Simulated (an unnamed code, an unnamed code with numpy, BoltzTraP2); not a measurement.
# Strain and the band edges of Sr2TeSe (invented, alpha-NaFeO2 type), part 2 of 2

Wanted: volume and shear deformation potentials of Sr2TeSe (invented, alpha-NaFeO2 type), with elastic constants from the same runs. The cell was relaxed beforehand at this level; its volume lies 2.0 % under that of the starting entry.

unnamed code; DFT PBE, scalar-relativistic, plane waves, PAW.

So far. Step 5 (Strained cell: uniform, -0.5 %): The pressure is 0.56 GPa.

## 8. Strained cell: along z, +0.5 % (continued)

From the run's Fermi level; bands 1 to 26 are filled. Levels at the listed points:

```csv
k1,k2,k3,band 24 (eV),band 25 (eV),band 26 (eV),band 27 (eV),band 28 (eV),band 29 (eV)
0,0.5,0.5,-2.175,-1.744,-1.533,0.9127,3.017,3.432
0.5,0,0.5,-2.175,-1.744,-1.533,0.9127,3.017,3.432
0.5,0.5,0,-2.175,-1.744,-1.533,0.9127,3.017,3.432
0,0,0,-1.139,-0.9126,-0.9126,1.554,2.535,2.572
0,0,0,-1.139,-0.9126,-0.9126,1.554,2.535,2.572
```

## 9. Strained cell: along z, -0.5 %

The opposite sign, so that central differences cancel the even orders.

The cell differs from the one that the last finished run ended in (a 8.024 → 7.953 Å, b 8.024 → 7.953 Å, c 8.024 → 7.953 Å, α 33.3 → 33.6°, β 33.3 → 33.6°, γ 33.3 → 33.6°).

File input.yaml:

```yaml
crystal:
  lattice:
    - [2.2970300085, 1.3261908938, 7.4974347642]
    - [-2.2970300085, 1.3261908938, 7.4974347642]
    - [0.0, -2.6523817875, 7.4974347642]
  atoms:
    - { symbol: Se, position: [1.0, 0.0, 0.0] }
    - { symbol: Te, position: [0.5, 0.5, 0.5] }
    - { symbol: Sr, position: [0.2550048607, 0.2550048607, 0.2550048607] }
    - { symbol: Sr, position: [0.7449951393, 0.7449951393, 0.7449951393] }
kpoints:
  mp_grid: { grid: [6, 6, 6] }
hamiltonian:
  xc: pbe
scf:
  occupations: { method: gaussian, width: 0.01 }
  n_extra_bands: 8
output:
  forces: true
  stress: true
  eigenvalues: true
  eigenstates:
    kpoints:
      - [0.0, 0.5, 0.5]
      - [0.5, 0.0, 0.5]
      - [0.5, 0.5, 0.0]
      - [0.0, 0.0, 0.0]
      - [0.0, 0.0, 0.0]
  write_potential: true
  volumetric_format: npy
relax:
  adjacent_minimum: "off"
  f_tol: 0.002
  max_steps: 30
```

The run is started by

```console
> dft run input.yaml --threads 2 --pin off --max-ram 5120MiB --backend cpu --events-out ev --progress --plain --runs-dir out
```

Numbers of over 12 decimals in the logs are rounded to 6 here.

Log:

```text
[...]
Crystal: 4 atoms, lattice volume = 137.037 Å³
Basis set: ecut = 420 eV, 2713 PW (Γ), FFT grids on a1−a2, a2, −a2+a3, exchange–correlation on 64×108×64 points (8 copies of the dense FFT grid, shifted against one another)
Bands: 34, of which v1, the nominal top of the filled ones, is band 26 counted from 1 (25 counted from 0)
Symmetry: 12 space group operations
[...]
--- Relaxed structure (3 steps of the walk, 2 accepted, 0 SCFs on fresh bases) ---
  F+E_penalty+E_count = -19545.06178932 eV   max|allowed force component| = 3.121e-5 eV/Å
  atoms:
    - { symbol: Se, position: [1.0, -5.551115123125783e-17, -1.1102230246251565e-16] }
    - { symbol: Te, position: [0.500000, 0.500000, 0.500000] }
    - { symbol: Sr, position: [0.255027, 0.255027, 0.255027] }
    - { symbol: Sr, position: [0.744973, 0.744973, 0.744973] }
[key lines of the parts left out:]
SCF converged after 4 iterations
Free energy (F): -19545.061789 eV
Fermi energy:    7.567083 eV
P = ⅓ Tr σ = 0.1846 GPa (1.846 kbar)
```

Wall time 3.9 s (2 threads of AMD EPYC 9R45, shared host); peak memory 0.55 GiB; 7.5 s of CPU time.

From the run's Fermi level; bands 1 to 26 are filled. Levels at the listed points:

```csv
k1,k2,k3,band 24 (eV),band 25 (eV),band 26 (eV),band 27 (eV),band 28 (eV),band 29 (eV)
0,0.5,0.5,-2.143,-1.71,-1.541,0.9116,3.066,3.488
0.5,0,0.5,-2.143,-1.71,-1.541,0.9116,3.066,3.488
0.5,0.5,0,-2.143,-1.71,-1.541,0.9116,3.066,3.488
0,0,0,-1.089,-0.9115,-0.9115,1.621,2.562,2.562
0,0,0,-1.089,-0.9115,-0.9115,1.621,2.562,2.562
```

## 10. Deformation potentials

Levels of different cells share no zero. Differences between bands need none; single edges are taken against a deep semicore band.

This step: DFT PBE, scalar-relativistic, plane waves, PAW (unnamed code with numpy post-processing).

This step gave:

| Property | Result |
| --- | --- |
| modulus for uniform scaling (Voigt) | 36.3 GPa |
| conduction volume potential | 1.305 eV, from the deepest semicore band |
| valence volume potential | -1.116 eV, from the deepest semicore band |
| longitudinal constants | 65.1, 65.1, 60.2 GPa, along x, y and z of the run's Cartesian frame, ions relaxed |
| effective acoustic potentials | 1.42, 2.37 eV, electrons and holes, as the scattering model takes them: the volume part, with a shear part where a uniaxial potential or b and d were obtained; below cubic symmetry the r.m.s. over the strain directions that were run, each counted once |
| bulk modulus | 36.3 GPa |
| volume deformation potential of the gap | 2.422 eV, dE_gap/dlnV |
| pressure coefficient of the gap | -66.9 meV/GPa |

Central differences at +-0.005; hydro per unit volume strain; mean over a degenerate set; potential at the nuclei: smooth potential under a Gaussian of 0.2 Å, mean over atoms; neither reference gives absolute potentials. Deformation, by row:

| strain | band | point | kx (Å⁻¹) | ky (Å⁻¹) | kz (Å⁻¹) | dE/d(strain), from the electrostatic potential at the nuclei (eV) | the same from the deepest semicore band (eV) | lowest branch less the mean (eV) | highest branch less the mean (eV) |
| --- | --- | --- | --- | --- | --- | --- | --- | --- | --- |
| hydro | conduction | F | 0.684 | 0.395 | -0.278 | - | 1.305 | - | - |
| hydro | conduction | Γ | 0 | 0 | 0 | - | -4.859 | - | - |
| hydro | valence | Γ | 0 | 0 | 0 | - | -1.116 | 0 | 0 |
| xx | conduction | F | 0.684 | 0.395 | -0.278 | - | 1.237 | - | - |
| xx | conduction | F | 0 | -0.79 | -0.278 | - | 0.931 | - | - |
| xx | conduction | Γ | 0 | 0 | 0 | - | -4.736 | - | - |
| xx | valence | Γ | 0 | 0 | 0 | - | -2.348 | -1.922 | 1.922 |
| zz | conduction | F | 0.684 | 0.395 | -0.278 | - | 1.645 | - | - |
| zz | conduction | Γ | 0 | 0 | 0 | - | -5.129 | - | - |
| zz | valence | Γ | 0 | 0 | 0 | - | 1.425 | 0 | 0 |

One per cent more volume, by uniform scaling, moves the gap of 1.82 eV by +24 meV.

## 11. Outcome

```json
{"modulus for uniform scaling (Voigt)": "36.3 GPa", "conduction volume potential": "1.305 eV, from the deepest semicore band", "valence volume potential": "-1.116 eV, from the deepest semicore band", "longitudinal constants": "65.1, 65.1, 60.2 GPa, along x, y and z of the run's Cartesian frame, ions relaxed", "effective acoustic potentials": "1.42, 2.37 eV, electrons and holes, as the scattering model takes them: the volume part, with a shear part where a uniaxial potential or b and d were obtained; below cubic symmetry the r.m.s. over the strain directions that were run, each counted once", "bulk modulus": "36.3 GPa", "volume deformation potential of the gap": "2.422 eV, dE_gap/dlnV", "pressure coefficient of the gap": "-66.9 meV/GPa"}
```

What this shows: The gap changes by 2.42 eV per unit of uniform volume strain, and by -67 meV per GPa of hydrostatic pressure. Uniform shrinking of the cell narrows the gap. Differences between bands need no reference. Shifts of a single edge depend on the reference, and the one used here is not absolute. Spin–orbit coupling is left out, which can shift and split bands of the heavier elements. The structure was built on a prototype and is not known to exist; its stability against other structures was not tested.

[Launcher and loader lines and one remark on files are left out of these logs.]

[Logs are printed without paths, hosts, clocks, repeated set-up lines and the standing remarks that a program may print on its own settings, such as how far it seeks lower states.]

[Hosts, paths, dates, database ids (printed as entryN), source tags and the programs' standing remarks are cut or masked in the printed files.]
